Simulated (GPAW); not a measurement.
# TePb (honeycomb monolayer): sheet polarisability

What do local fields do to the response of TePb (honeycomb monolayer)?

Calculated with GPAW 26.7.0; PBE and many-body steps on it, plane waves.

Most raw output is cut from this account.

## 1. Set-up

The cell holds 2 atoms: 1 Pb and 1 Te. Cell: a = 4.337 Å, b = 4.337 Å, c = 11.400 Å, α = 90.0°, β = 90.0°, γ = 120.0°. Vacuum lies along c.

Coordinates:

```cif
data_structure
_symmetry_space_group_name_H-M 'P 1'
_symmetry_Int_Tables_number 1
_cell_length_a 4.3370
_cell_length_b 4.3370
_cell_length_c 11.4000
_cell_angle_alpha 90.000
_cell_angle_beta 90.000
_cell_angle_gamma 120.000
_cell_volume 185.71
loop_
_atom_site_label
_atom_site_type_symbol
_atom_site_fract_x
_atom_site_fract_y
_atom_site_fract_z
_atom_site_occupancy
Pb1 Pb 0.33333 0.66667 0.42644 1
Te2 Te 0.66667 0.33333 0.57352 1
```

The structure was relaxed with PBE. The runs that relaxed it are not among those shown. Spin-orbit coupling is left out unless a step names it.

## 2. Empty states on the mesh, 12×12×1 mesh, 246 bands

This step: GPAW 26.7.0; DFT, PBE, plane waves, PAW.

The sums over transitions need many empty states on a uniform mesh; this step solves for them.

The input, run.py:

```python
import json
import numpy as np
from gpaw.mpi import world
from gpaw import GPAW

calc = GPAW('gs.gpw').fixed_density(kpts={'size': (12, 12, 1), 'gamma': True},
    nbands=287,
    convergence={'bands': 246},
    txt='nscf.txt')
calc.write('full.gpw', mode='all')
res = {}
kpts = calc.get_ibz_k_points()
res['kpts'] = kpts
res['eigenvalues'] = [calc.get_eigenvalues(kpt=k) for k in range(len(kpts))]
res['n_electrons'] = calc.get_number_of_electrons()

if world.rank == 0:
    with open('result.json', 'w') as f:
        json.dump(res, f, default=lambda x: x.tolist())
```

Launch:

```console
> mpirun -n 8 gpaw python run.py
```

Wall time 2.2 min (8 MPI ranks of Intel Xeon Platinum 8259CL at 2.50GHz (Skylake/Cascade Lake), shared host); peak memory 2 GiB; 17 min of CPU time.

This step gave:

```
gap                                                           : 1.687 eV
k of the valence top                                          : 0, 0, 0
k of the conduction bottom                                    : 0, 0, 0
least direct gap                                              : 1.687 eV
k points computed                                             : 19
lowest point of the top converged band, above the valence top : 65.8717 eV
```

On this mesh the gap is 1.687 eV.

## 3. RPA response

The response function is computed on a frequency grid, with local fields up to the given cutoff.

This step: linear response, RPA, on PBE, plane waves, PAW.

The input, run.py:

```python
import json
import numpy as np
from gpaw.mpi import world
from gpaw.response.df import DielectricFunction

df = DielectricFunction('full.gpw',
    ecut=50,
    nbands=246,
    eta=0.2,
    frequencies={'type': 'nonlinear', 'domega0': 0.05, 'omega2': 10.0},
    intraband=False,
    truncation='2D',
    txt='df.txt')
res = {'optical': {}, 'eels': []}
for d in 'x':
    y0, y = df.get_polarizability(direction=d, xc='RPA', filename=None)
    res['optical'][d] = [y0.real, y0.imag, y.real, y.imag]
res['w'] = df.get_frequencies()
for q_c in [[0.0833333333, 0, 0], [0.25, 0, 0], [0.5, 0, 0], [0.75, 0, 0], [1.25, 0, 0]]:
    res['eels'].append(df.get_eels_spectrum(q_c=q_c, xc='RPA', filename=None))

if world.rank == 0:
    with open('result.json', 'w') as f:
        json.dump(res, f, default=lambda x: x.tolist())
```

Launch:

```console
> mpirun -n 8 gpaw python run.py
```

The job ended after 1.8 min (8 MPI ranks; peak memory 5.4 GiB; 14 min of CPU time).

Numbers from this step:

```
static polarisability of the sheet (Å) : 3.514
the same without local fields          : 4.246
```

The static value is 3.51.

RPA, broadening 0.2 eV. Table of Im polarisability of the sheet by photon energy; read off at these points:

| photon energy (eV) | xx, no local fields (Å) | xx, local fields (Å) |
| --- | --- | --- |
| 0.0 | 0 | 0 |
| 1.0 | 0.284 | 0.232 |
| 2.0 | 2.82 | 2.28 |
| 2.6 | 6.35 | 5.02 |
| 3.0 | 5.85 | 4.43 |
| 4.0 | 5.85 | 4.22 |
| 5.0 | 2.47 | 3.08 |
| 6.0 | 0.909 | 1.22 |
| 7.0 | 1.13 | 0.866 |
| 8.0 | 0.861 | 0.728 |
| 9.0 | 0.881 | 0.694 |
| 10.0 | 0.593 | 0.487 |
| 11.0 | 0.428 | 0.399 |
| 12.0 | 0.257 | 0.240 |
| 13.0 | 0.214 | 0.204 |
| 14.0 | 0.178 | 0.168 |
| 15.0 | 0.118 | 0.195 |
| 16.0 | 0.0800 | 0.101 |
| 17.0 | 0.0779 | 0.0995 |
| 18.0 | 0.112 | 0.110 |
| 19.0 | 0.110 | 0.109 |
| 20.0 | 0.253 | 0.201 |
| 21.0 | 0.0585 | 0.106 |
| 22.0 | 0.0504 | 0.0773 |
| 23.0 | 0.0553 | 0.0718 |
| 24.0 | 0.0486 | 0.0693 |
| 25.0 | 0.0520 | 0.0616 |
| 26.0 | 0.0522 | 0.0630 |
| 27.0 | 0.052 | 0.0634 |
| 28.0 | 0.0501 | 0.0607 |
| 29.0 | 0.0491 | 0.0552 |
| 30.0 | 0.0428 | 0.0451 |
| 31.0 | 0.0390 | 0.0398 |
| 32.0 | 0.0383 | 0.0369 |
| 33.0 | 0.0398 | 0.0377 |
| 34.0 | 0.0446 | 0.0368 |
| 35.0 | 0.0396 | 0.0341 |
| 36.0 | 0.0441 | 0.0376 |
| 37.0 | 0.0387 | 0.0349 |
| 38.0 | 0.0390 | 0.0336 |
| 39.0 | 0.0360 | 0.0330 |

## 4. RPA response, local-field cutoff (12×12×1 mesh, 246 bands, screening to 5 eV, broadening 0.2 eV)

run.py: that of step 3 with these lines changed.

```diff
@@ -6,3 +6,3 @@
 df = DielectricFunction('full.gpw',
-    ecut=50,
+    ecut=5,
     nbands=246,
@@ -18,3 +18,3 @@
 res['w'] = df.get_frequencies()
-for q_c in [[0.0833333333, 0, 0], [0.25, 0, 0], [0.5, 0, 0], [0.75, 0, 0], [1.25, 0, 0]]:
+for q_c in [[0.5, 0, 0]]:
     res['eels'].append(df.get_eels_spectrum(q_c=q_c, xc='RPA', filename=None))
```

Launch:

```console
> mpirun -n 8 gpaw python run.py
```

The job ended after 30 s (8 MPI ranks; peak memory 3.1 GiB).

This step gave:

- static polarisability of the sheet (Å): 4.246
- the same without local fields: 4.246

The static value is 4.25.

RPA, broadening 0.2 eV. Table of Im polarisability of the sheet by photon energy; read off at these points:

| photon energy (eV) | xx, no local fields (Å) | xx, local fields (Å) |
| --- | --- | --- |
| 0.0 | 0 | 0 |
| 2.0 | 2.82 | 2.82 |
| 2.6 | 6.35 | 6.35 |
| 4.0 | 5.85 | 5.85 |
| 6.0 | 0.909 | 0.909 |
| 8.0 | 0.861 | 0.861 |
| 10.0 | 0.593 | 0.593 |
| 12.0 | 0.257 | 0.257 |
| 14.0 | 0.178 | 0.178 |
| 16.0 | 0.0800 | 0.0800 |
| 18.0 | 0.112 | 0.112 |
| 20.0 | 0.253 | 0.253 |
| 22.0 | 0.0504 | 0.0504 |
| 24.0 | 0.0486 | 0.0486 |
| 26.0 | 0.0522 | 0.0522 |
| 28.0 | 0.0501 | 0.0501 |
| 30.0 | 0.0428 | 0.0428 |
| 32.0 | 0.0383 | 0.0383 |
| 34.0 | 0.0446 | 0.0446 |
| 36.0 | 0.0441 | 0.0441 |
| 38.0 | 0.0390 | 0.0390 |

## 5. RPA response, fewer bands (12×12×1 mesh, 12 bands, screening to 50 eV, broadening 0.2 eV)

run.py: that of step 4 with these lines changed.

```diff
@@ -6,4 +6,4 @@
 df = DielectricFunction('full.gpw',
-    ecut=5,
-    nbands=246,
+    ecut=50,
+    nbands=12,
     eta=0.2,
@@ -18,3 +18,3 @@
 res['w'] = df.get_frequencies()
-for q_c in [[0.5, 0, 0]]:
+for q_c in []:
     res['eels'].append(df.get_eels_spectrum(q_c=q_c, xc='RPA', filename=None))
```

Launch:

```console
> mpirun -n 8 gpaw python run.py
```

Elapsed: 9 s, on 8 MPI ranks; peak memory 3.3 GiB; 70 s of CPU time.

Numbers from this step:

```
static polarisability of the sheet (Å) : 3.067
the same without local fields          : 3.475
```

## 6. RPA response, scissors (12×12×1 mesh, 246 bands, screening to 50 eV, broadening 0.2 eV)

run.py: that of step 5 with these lines changed.

```diff
@@ -7,3 +7,3 @@
     ecut=50,
-    nbands=12,
+    nbands=246,
     eta=0.2,
@@ -12,2 +12,3 @@
     truncation='2D',
+    eshift=1.0,
     txt='df.txt')
```

Launch:

```console
> mpirun -n 8 gpaw python run.py
```

Elapsed: 23 s, on 8 MPI ranks; peak memory 5 GiB; 3 min of CPU time.

Numbers from this step:

```yaml
static_polarisability_of_the_sheet_a: 2.744
the_same_without_local_fields: 3.255
```

The static value is 2.74.

## 7. RPA response, no empty band (12×12×1 mesh, 10 bands, screening to 30 eV, broadening 0.2 eV)

run.py: that of step 6 with these lines changed.

```diff
@@ -6,4 +6,4 @@
 df = DielectricFunction('full.gpw',
-    ecut=50,
-    nbands=246,
+    ecut=30,
+    nbands=10,
     eta=0.2,
@@ -12,3 +12,2 @@
     truncation='2D',
-    eshift=1.0,
     txt='df.txt')
```

Launch:

```console
> mpirun -n 8 gpaw python run.py
```

The job ended after 8.3 s (8 MPI ranks; peak memory 1.9 GiB).

Numbers from this step:

```yaml
static_polarisability_of_the_sheet_a: 0
the_same_without_local_fields: 0
```

The run ended normally, though the input holds a fault or crude settings.

The fault put into this input: no empty band.

## 8. The runs together

Times are wall times on 8 MPI ranks of Intel Xeon Platinum 8259CL at 2.50GHz (Skylake/Cascade Lake), shared host, good to a factor of about two.

The polarisability of a sheet is α = (ε − 1) L / 4π, with L the height of the cell, and does not depend on L.

| run | static polarisability (Å) | without local fields | time |
| --- | --- | --- | --- |
| RPA response | 3.51 | 4.25 | 1.8 min |
| RPA response, local-field cutoff (12×12×1 mesh, 246 bands, screening to 5 eV, broadening 0.2 eV) | 4.25 | 4.25 | 30 s |
| RPA response, fewer bands (12×12×1 mesh, 12 bands, screening to 50 eV, broadening 0.2 eV) | 3.07 | 3.48 | 9 s |
| RPA response, scissors (12×12×1 mesh, 246 bands, screening to 50 eV, broadening 0.2 eV) | 2.74 | 3.26 | 23 s |

## 9. Results

```json
{"RPA response": "static polarisability (Å) 3.51", "RPA response, local-field cutoff (12×12×1 mesh, 246 bands, screening to 5 eV, broadening 0.2 eV)": "static polarisability (Å) 4.25", "RPA response, fewer bands (12×12×1 mesh, 12 bands, screening to 50 eV, broadening 0.2 eV)": "static polarisability (Å) 3.07", "RPA response, scissors (12×12×1 mesh, 246 bands, screening to 50 eV, broadening 0.2 eV)": "static polarisability (Å) 2.74"}
```

In words: In the optical limit the electronic static polarisability (Å) is 3.51, against 4.25 without local fields. RPA response, local-field cutoff (12×12×1 mesh, 246 bands, screening to 5 eV, broadening 0.2 eV): static polarisability (Å) = 4.25. RPA response, fewer bands (12×12×1 mesh, 12 bands, screening to 50 eV, broadening 0.2 eV): static polarisability (Å) = 3.07. RPA response, scissors (12×12×1 mesh, 246 bands, screening to 50 eV, broadening 0.2 eV): static polarisability (Å) = 2.74. ε(0) converges slowly with a Γ-centred mesh, and this one is not shown settled. Unless a shift is named, the levels are those of the density functional, and only a kernel with a long-range part can bind an exciton.

[Paths, hosts, dates, memory and timing lines, banners, echoed tables and standing remarks are left out of the program output.]

[Logs are printed without paths, hosts, clocks, repeated set-up lines and the standing remarks that a program may print on its own settings, such as how far it seeks lower states.]

[Runs of the session that timed out or met a known fault of the program may be left out.]

[Hosts, paths, dates, database ids (printed as entryN), source tags and the programs' standing remarks are cut or masked in the printed files.]
